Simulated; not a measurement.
# Collinear magnetic orders of 1 ML Cr on Au(001), 2 substrate layers

A self-consistent run ends on one state, which hangs on the start. Several orders of 1 ML Cr on Au(001), 2 substrate layers are therefore started and their energies compared.

Main program and level: unnamed code; PBE; plane-wave spin-polarised DFT, collinear, PAW, self-consistent single point; PAW set soft_1.

**1. Starting point**

The cell holds 3 atoms: 2 Au and 1 Cr. Cell: a = 2.878 Å, b = 2.878 Å, c = 17.838 Å, α = 90.0°, β = 90.0°, γ = 90.0°. pseudomorphic film on a typed substrate lattice, hard-sphere layer spacings, unrelaxed, 14 A of vacuum. Vacuum lies along c.

**2. Start 1: ferro +**

A self-consistent run from these starting moments shows which magnetic state they lead to.

All moments start parallel, the simplest order.

File input.yaml:

```yaml
crystal:
  lattice:
    - [2.877925, 0.0, 0.0]
    - [0.0, 2.877925, 0.0]
    - [0.0, 0.0, 17.8382]
  atoms:
    - { symbol: Au, position: [0.0, 0.0, 0.392416] }
    - { symbol: Au, position: [0.5, 0.5, 0.506497] }
    - { symbol: Cr, position: [0.0, 0.0, 0.607584], spin: 2.5 }
magnetization:
  spin_polarized: true
kpoints:
  mp_grid: { grid: [14, 14, 1] }
hamiltonian:
  xc: pbe
  pseudopotentials: { kind: paw, paw: { folder: soft_1 } }
scf:
  occupations: { method: fermi_dirac, width: 0.1 }
  lower_state_search: "off"
checkpoint:
  write: ground.run
  compress: false
  write_wavefunctions: false
  write_every: 100000
```

Launch:

```bash
> dft run input.yaml --threads 4 --pin off --max-ram 8192MiB --backend cpu --events-out ev --progress --plain --runs-dir out
```

Numbers of over 12 decimals in the logs are rounded to 6 here.

The program printed:

```text
Engine: dft, x86_64-unknown-linux-gnu
Pseudopotentials: kind: paw
Pseudopotential: Au, paw, valence charge 19, recommended cutoff 420 eV (normal), soft_1/Au.paw
Pseudopotential: Cr, paw, valence charge 14, recommended cutoff 420 eV (normal), soft_1/Cr.paw
Functional definition: PBE
  parameter kappa = 0.804
  parameter beta = 0.066725
  exchange = pbe_x(kappa = kappa, mu = beta*pi^2/3)
  correlation = pbe_c(beta = beta)
Crystal: 3 atoms, lattice volume = 147.744 Å³
Basis set: ecut = 420 eV, 2887 PW (Γ)
Bands: 33, of which v1, the nominal top of the filled ones, is band 26 counted from 1 (25 counted from 0)
Symmetry: 8 space group operations
Space group: P4mm (ITA 99), of the structure as read, at distance tolerance 5.3e-5 Å
Magnetic group: BNS 99.163 (UNI 823), of the structure as read, at distance tolerance 5.3e-5 Å
k-points: 36 of 196
Non-local potential: Au, projectors of the file, l = 0: 3, l = 1: 2, l = 2: 2, l = 3: 1
Non-local potential: Cr, projectors of the file, l = 0: 3, l = 1: 2, l = 2: 3, l = 3: 1
PAW form: soft (Blöchl's): semilocal exchange-correlation on the pseudo side does not see the compensation charge
PAW one-centre angular grid: Au, 590 points (default); XC on 64 Gauss nodes
PAW one-centre angular grid: Cr, 590 points (default); XC on 64 Gauss nodes
Initial density: superposition of atomic densities (neutral atoms: chi_scale 0, normalization atom)
Starting moments: Σ|m| = 2.5 μB on 1 of 3 sites
Initial wavefunctions: pseudopotential atomic-orbital guess
Functional: x = pbe(κ = 0.804, μ = 0.219515), c = pbe(β = 0.066725)
SCF iter   1: F=—  HF=-29678.873835 eV  |F-HF|=—  |Δ(HF+E_count)|=         —  Δρ=4.54e-2 (↑4.54e-2 ↓2.50e-2)  dr2=6.88e0  dr2_m=3.68e-1  M=2.405 μB ∫|m|=2.491 μB  β_m=0.30  ethr=3.10e-3  ⟨swp⟩=7.3  Hψ=10333  notcnv=0
preconditioner: auto → LDOS  [metal: Δε(μ)=0.010 eV  Ē_g=6.598 eV  σ=0.100 eV  W_gap=0.02  n_scr=24 (ndim 8)  ℏωp=16.2 eV  f_vac=0.588  D(μ)=4.92/eV (n_scr^D=40)]
spin=Collinear: LDOS preconditioning applied to the charge; magnetization (m = ρ↑ − ρ↓) channel mixes plain (no charge-response kernel on spin).
SCF iter   2: F=—  HF=-29677.787438 eV  |F-HF|=—  |Δ(HF+E_count)|=    1.09e0  Δρ=1.92e-2 (↑1.92e-2 ↓1.90e-2)  dr2=2.49e0  dr2_m=6.47e-2  M=2.760 μB ∫|m|=2.864 μB  β_m=1.00  ethr=3.10e-3  ⟨swp⟩=2.0  Hψ=4410  notcnv=0  defer=5
SCF iter   3: F=—  HF=-29677.592066 eV  |F-HF|=—  |Δ(HF+E_count)|=   1.95e-1  Δρ=1.83e-2 (↑1.46e-2 ↓1.83e-2)  dr2=4.44e-1  dr2_m=3.24e-1  M=3.427 μB ∫|m|=3.545 μB  β_m=1.00  ethr=3.10e-3  ⟨swp⟩=2.1  Hψ=3897  notcnv=0  defer=5
SCF iter   4: F=—  HF=-29677.711260 eV  |F-HF|=—  |Δ(HF+E_count)|=   1.19e-1  Δρ=9.51e-3 (↑5.53e-3 ↓9.51e-3)  dr2=7.88e-2  dr2_m=7.05e-2  M=3.840 μB ∫|m|=3.953 μB  β_m=1.00  ethr=8.54e-4  ⟨swp⟩=2.7  Hψ=4584  notcnv=0  defer=7
SCF iter   5: F=—  HF=-29677.790650 eV  |F-HF|=—  |Δ(HF+E_count)|=   7.94e-2  Δρ=8.50e-3 (↑8.50e-3 ↓5.24e-3)  dr2=3.35e-2  dr2_m=6.03e-2  M=4.165 μB ∫|m|=4.267 μB  β_m=1.00  ethr=1.52e-4  ⟨swp⟩=2.3  Hψ=3874  notcnv=0  defer=9
SCF iter   6: F=—  HF=-29677.845899 eV  |F-HF|=—  |Δ(HF+E_count)|=   5.52e-2  Δρ=5.59e-3 (↑5.59e-3 ↓1.29e-3)  dr2=5.51e-2  dr2_m=1.25e-2  M=4.302 μB ∫|m|=4.399 μB  β_m=0.30  ethr=6.44e-5  ⟨swp⟩=1.9  Hψ=2891  notcnv=0  defer=9
Mixer restart at iter 6: flushing history
spin-set hold released at iteration 6 (site moments contracting): the magnetisation degrees of freedom join the quasi-Newton model from the next iteration; the mixer history was flushed
SCF iter   7: F=—  HF=-29677.912476 eV  |F-HF|=—  |Δ(HF+E_count)|=   6.66e-2  Δρ=4.92e-3 (↑4.92e-3 ↓1.10e-3)  dr2=5.02e-2  dr2_m=1.02e-2  M=4.332 μB ∫|m|=4.429 μB  β_m=0.65  ethr=6.44e-5  ⟨swp⟩=1.7  Hψ=2990  notcnv=0  defer=9
SCF iter   8: F=—  HF=-29677.979874 eV  |F-HF|=—  |Δ(HF+E_count)|=   6.74e-2  Δρ=1.93e-3 (↑1.93e-3 ↓6.80e-4)  dr2=2.36e-2  dr2_m=7.73e-4  M=4.421 μB ∫|m|=4.517 μB  β_m=0.82  ethr=6.44e-5  ⟨swp⟩=2.1  Hψ=4308  notcnv=0  defer=12
SCF iter   9: F=—  HF=-29677.980416 eV  |F-HF|=—  |Δ(HF+E_count)|=   5.42e-4  Δρ=2.28e-3 (↑2.28e-3 ↓7.06e-4)  dr2=3.92e-3  dr2_m=2.75e-3  M=4.397 μB ∫|m|=4.493 μB  β_m=0.72  ethr=4.53e-5  ⟨swp⟩=2.0  Hψ=3028  notcnv=0  defer=16
SCF iter  10: F=—  HF=-29677.980080 eV  |F-HF|=—  |Δ(HF+E_count)|=   3.36e-4  Δρ=2.48e-4 (↑1.96e-4 ↓2.48e-4)  dr2=2.93e-4  dr2_m=9.61e-6  M=4.407 μB ∫|m|=4.503 μB  β_m=0.71  ethr=7.53e-6  ⟨swp⟩=2.0  Hψ=4367  notcnv=0  defer=17
SCF iter  11: F=—  HF=-29677.980128 eV  |F-HF|=—  |Δ(HF+E_count)|=   4.76e-5  Δρ=8.07e-5 (↑7.35e-5 ↓8.07e-5)  dr2=2.60e-5  dr2_m=5.55e-6  M=4.406 μB ∫|m|=4.501 μB  β_m=0.69  ethr=5.64e-7  ⟨swp⟩=2.8  Hψ=3848  notcnv=0  defer=17
SCF iter  12: F=—  HF=-29677.980128 eV  |F-HF|=—  |Δ(HF+E_count)|=   5.67e-7  Δρ=5.40e-5 (↑5.40e-5 ↓2.48e-5)  dr2=5.41e-6  dr2_m=1.71e-6  M=4.407 μB ∫|m|=4.502 μB  β_m=0.68  ethr=5.01e-8  ⟨swp⟩=2.3  Hψ=3681  notcnv=0  defer=17
SCF iter  13: F=—  HF=-29677.980131 eV  |F-HF|=—  |Δ(HF+E_count)|=   2.99e-6  Δρ=1.56e-5 (↑1.56e-5 ↓1.20e-5)  dr2=6.46e-7  dr2_m=1.72e-7  M=4.408 μB ∫|m|=4.503 μB  β_m=0.81  ethr=1.04e-8  ⟨swp⟩=2.1  Hψ=3380  notcnv=0  defer=17
SCF iter  14: F=—  HF=-29677.980133 eV  |F-HF|=—  |Δ(HF+E_count)|=   1.09e-6  Δρ=1.18e-5 (↑1.18e-5 ↓7.86e-6)  dr2=6.76e-7  dr2_m=6.27e-8  M=4.408 μB ∫|m|=4.503 μB  β_m=0.69  ethr=1.24e-9  ⟨swp⟩=2.6  Hψ=4336  notcnv=0  defer=17
SCF iter  15: F=-29677.980133 eV  HF=-29677.980133 eV  |F-HF|=2.14e-9  |Δ(HF+E_count)|=   9.75e-8  Δρ=1.89e-6 (↑1.89e-6 ↓1.50e-6)  dr2=8.47e-9  dr2_m=2.29e-9  M=4.408 μB ∫|m|=4.503 μB  ethr=1.92e-10  ⟨swp⟩=1.6  Hψ=6350  notcnv=0
SCF 1 converged in 15 iterations: F = -29677.980133 eV  dr2 = 8.47e-9
  greatest PAW one-centre occupation: 1.000 electrons in one spin orbital (limit 2), on the Au atom at site 1 (counted from 0), in its partial waves of l = 0
SCF converged after 15 iterations
Magnetization: 4.4083 μB (28.2041 up, 23.7959 down)
Absolute magnetization: 4.5051 μB (∫|ρ↑−ρ↓|, with the PAW one-centre terms)
Spin contamination: 0.1109 ħ² per cell (⟨S²⟩ above its minimum at these occupations)
Per-site moments (μB) at R_I (Å): [(0.0042491, 1.187144), (0.078693, 1.121575), (3.697044, 1.121575)]
Free energy (F): -29677.980133 eV
Harris-Foulkes:  -29677.980133 eV  (|F-HF|=2.14e-9)
Internal energy: -29677.901292 eV  (E = F + TS)
E sigma→0 (E₀):  -29677.940712 eV
Entropy (-TS):   -0.078841 eV (-26.280 meV/atom)
Fermi energy:    3.326862 eV
--- Per-component energies (eV) ---
  E_band       = -1424.144171
  E_kinetic    = 1456.760575
  E_local      = -47340.372524  (includes V_loc(G=0)·N_el)
  E_nonlocal   = 246.152184
  E_hartree    = 22976.349221
  E_xc         = -543.581503
  E_vxc        = -666.371932  (∫ρ·V_xc dr)
  E_paw        = -20688.756012  (= ΣΔE_a)
  E_vpaw       = -1073.012401  (= ΣTr[D̂ρ^β])
  E_aug_tail   = 0.004117  (compensation charges beyond the density's cutoff)
  E_ewald      = 14215.542649
  E_smearing   = -0.078841  (= −TS)
  E_closure    = -0.000000  (closes the sum)
  Σ components = -29677.980133   (vs F -29677.980133, Δ=0.00e0)
```

Run time: 10 s. Hardware: 4 threads of AMD EPYC 7R32 (Zen 2), shared host; peak memory 0.59 GiB.

Reading the cycles: dr2 is the Hartree energy of the density residual (eV), the measure of convergence; HF is the Harris–Foulkes estimate of the energy, which meets the free energy F at convergence.

Site moment by atom:

```
atom  site moment (μB)
 Au1              0.00
 Au2              0.08
 Cr3              3.70
```

The run ends ferromagnetic, with moments up to 3.70 μB.

**3. Order 2, typed as antiferro q=(1/2,1/2,0) +−**

Wavevectors q are in fractions of the reciprocal vectors of the first cell as typed.

Opposed moments come next; the k mesh has the same density, so that energies compare.

The cell is doubled to 6 atoms to hold this order.

input.yaml, the sections that differ from step 2:

```yaml
crystal:
  lattice:
    - [5.75585, 0.0, 0.0]
    - [2.877925, 2.877925, 0.0]
    - [0.0, 0.0, 17.8382]
  atoms:
    - { symbol: Au, position: [0.0, 0.0, 0.392416] }
    - { symbol: Au, position: [0.5, 0.0, 0.392416] }
    - { symbol: Au, position: [0.0, 0.5, 0.506497] }
    - { symbol: Au, position: [0.5, 0.5, 0.506497] }
    - { symbol: Cr, position: [0.0, 0.0, 0.607584], spin: 2.5 }
    - { symbol: Cr, position: [0.5, 0.0, 0.607584], spin: -2.5 }
kpoints:
  mp_grid: { grid: [7, 14, 1] }
# magnetization, hamiltonian, scf, checkpoint: as in step 2
```

The program printed:

```text
[...]
Crystal: 6 atoms, lattice volume = 295.488 Å³
Basis set: ecut = 420 eV, 5819 PW (Γ)
Bands: 66, of which v1, the nominal top of the filled ones, is band 52 counted from 1 (51 counted from 0)
Symmetry: 8 space group operations
[...]
k-points: 20 of 98
[...]
Starting moments: Σ|m| = 5 μB on 2 of 6 sites
Starting magnetic order: antiferromagnet; a translation exchanges its spin sublattices: spin-degenerate at every k-point
[...]
SCF iter   1: F=—  HF=-59358.567605 eV  |F-HF|=—  |Δ(HF+E_count)|=         —  Δρ=3.24e-2 (↑3.24e-2 ↓3.24e-2)  dr2=1.17e1  dr2_m=3.07e-1  M=0.000 μB ∫|m|=5.412 μB  β_m=1.00  ethr=3.10e-3  ⟨swp⟩=7.5  Hψ=5442  notcnv=0  defer=2
[...]
SCF iter  13: F=-59356.723156 eV  HF=-59356.723156 eV  |F-HF|=2.76e-10  |Δ(HF+E_count)|=   4.37e-9  Δρ=1.07e-6 (↑1.07e-6 ↓1.07e-6)  dr2=1.17e-8  dr2_m=8.03e-10  M=0.000 μB ∫|m|=7.865 μB  ethr=9.62e-11  ⟨swp⟩=3.0  Hψ=2716  notcnv=0
SCF 1 converged in 13 iterations: F = -59356.723156 eV  dr2 = 1.17e-8
[...]
SCF converged after 13 iterations
Magnetization: 0.0000 μB (52.0000 up, 52.0000 down)
Absolute magnetization: 7.8801 μB (∫|ρ↑−ρ↓|, with the PAW one-centre terms)
[...]
Per-site moments (μB) at R_I (Å): [(-0.028059, 1.187144), (0.028059, 1.187144), (-4.629719491944123e-18, 1.121575), (-1.795736355749421e-16, 1.121575), (3.510684, 1.121575), (-3.510684, 1.121575)]
Free energy (F): -59356.723156 eV
[...]
Internal energy: -59356.645999 eV  (E = F + TS)
E sigma→0 (E₀):  -59356.684577 eV
Entropy (-TS):   -0.077157 eV (-12.859 meV/atom)
Fermi energy:    3.198174 eV
[...]
```

Wall time 11 s (4 threads); peak memory 0.99 GiB; 39 s of CPU time.

Site moment by atom:

```
atom  site moment (μB)
 Au1             -0.03
 Au2              0.03
 Au3              0.00
 Au4              0.00
 Cr5              3.51
 Cr6             -3.51
```

The run ends antiferromagnetic, with moments up to 3.51 μB, 127 meV an atom below the first run in free energy.

**4. Order 3, typed as antiferro q=(0,1/2,0) +−**

The density is converged from the given moments; the state reached depends on that start.

The cell is doubled to 6 atoms to hold this order.

This run holds the same structure in another cell (a 5.756 → 2.878 Å, b 4.070 → 5.756 Å, γ 45.0 → 90.0°).

input.yaml, the sections that differ from step 3:

```yaml
crystal:
  lattice:
    - [2.877925, 0.0, 0.0]
    - [0.0, 5.75585, 0.0]
    - [0.0, 0.0, 17.8382]
  atoms:
    - { symbol: Au, position: [0.0, 0.0, 0.392416] }
    - { symbol: Au, position: [0.0, 0.5, 0.392416] }
    - { symbol: Au, position: [0.5, 0.25, 0.506497] }
    - { symbol: Au, position: [0.5, 0.75, 0.506497] }
    - { symbol: Cr, position: [0.0, 0.0, 0.607584], spin: 2.5 }
    - { symbol: Cr, position: [0.0, 0.5, 0.607584], spin: -2.5 }
kpoints:
  mp_grid: { grid: [14, 7, 1] }
# magnetization, hamiltonian, scf, checkpoint: as in step 3
```

The program printed:

```text
[...]
Crystal: 6 atoms, lattice volume = 295.488 Å³
Basis set: ecut = 420 eV, 5793 PW (Γ)
Bands: 66, of which v1, the nominal top of the filled ones, is band 52 counted from 1 (51 counted from 0)
Symmetry: 4 space group operations
[...]
k-points: 32 of 98
[...]
Starting moments: Σ|m| = 5 μB on 2 of 6 sites
[...]
Per-site moments (μB) at R_I (Å): [(0.015779, 1.187144), (-0.015779, 1.187144), (-4.0304421668760576e-17, 1.121575), (-3.7796357111940593e-17, 1.121575), (3.619483, 1.121575), (-3.619483, 1.121575)]
Free energy (F): -59356.519252 eV
[...]
Internal energy: -59356.416619 eV  (E = F + TS)
E sigma→0 (E₀):  -59356.467936 eV
Entropy (-TS):   -0.102633 eV (-17.106 meV/atom)
Fermi energy:    3.137194 eV
[...]
[key lines of the parts left out:]
SCF converged after 13 iterations
Magnetization: 0.0000 μB (52.0000 up, 52.0000 down)
```

Run time: 16 s. Hardware: 4 threads; peak memory 1.1 GiB.

Site moment by atom:

```
atom  site moment (μB)
 Au1              0.02
 Au2             -0.02
 Au3              0.00
 Au4              0.00
 Cr5              3.62
 Cr6             -3.62
```

The run ends antiferromagnetic, with moments up to 3.62 μB, 93.2 meV an atom below the first run in free energy.

**5. The states side by side**

Lowest of the starts tried; no proof of the ground state. Ranking, by row:

```
               typed order        final state  order kept  energy over the lowest (meV an atom)  energy (meV a magnetic atom)  largest moment (μB)  net moment (μB a cell)  atoms
antiferro q=(1/2,1/2,0) +-  antiferromagnetic         yes                                     0                             0                3.511                       0      6
  antiferro q=(0,1/2,0) +-  antiferromagnetic         yes                                 33.98                           102                3.619                       0      6
                   ferro +      ferromagnetic         yes                                 127.1                         381.4                3.697                   4.408      3
```

**6. Against a Heisenberg model**

Couplings from a run on the lowest state (constrained moments), for some of the shells:

```
 pair  distance (Å)  mean J (meV)  range within the shell (meV)
Cr–Cr          2.88         -42.2                             0
Cr–Cr          4.07         -15.7                             0
Cr–Cr          5.76         0.262                             0
Cr–Cr          6.44         -1.80                             0
```

With E = −Σ J e·e over ordered pairs, summed pair by pair out to 8.14 Å, the orders cost (meV a magnetic atom):

```
               typed order  self-consistent  from the couplings
antiferro q=(1/2,1/2,0) +-              0.0                 0.0
  antiferro q=(0,1/2,0) +-            102.0                57.5
                   ferro +            381.4               366.2
```

**7. Results**

| Property | Result |
| --- | --- |
| lowest state found | antiferromagnetic (typed antiferro q=(1/2,1/2,0) +−) |
| largest site moment in that state | 3.51 μB |
| net moment a cell in that state | 0 μB |
| next state | antiferromagnetic, 102 meV a magnetic atom higher |

Of the runs that finished, the antiferromagnetic state from the start «antiferro q=(1/2,1/2,0) +−» lies lowest, with moments up to 3.51 μB, 102 meV a magnetic atom below the next, another antiferromagnetic state. The moments on Cr change by no more than 6 % between the orders, so they keep their size. The couplings rank the orders as the self-consistent runs do; the largest miss is 44.5 meV, on an order at 102 meV.

Caveats: Only free energies at a smearing of 0.1 eV are compared; with states at the Fermi level the differences shift at zero width. Only the starts of this study were tried, which is no proof of the ground state: further patterns and wavevectors are not in the ranking. The program's own search for lower states was off in the run that this rests on.

[Logs and program files are shortened in this print: banners, set-up blocks, solver, clock and traceback lines can be left out without a mark of their own.]

[Logs are printed without paths, hosts, clocks, repeated set-up lines and the standing remarks that a program may print on its own settings, such as how far it seeks lower states.]

[Hosts, paths, dates, database ids (printed as entryN), source tags and the programs' standing remarks are cut or masked in the printed files.]

[Where a cell is said to come from a database of computed structures, the database is the Materials Project.]
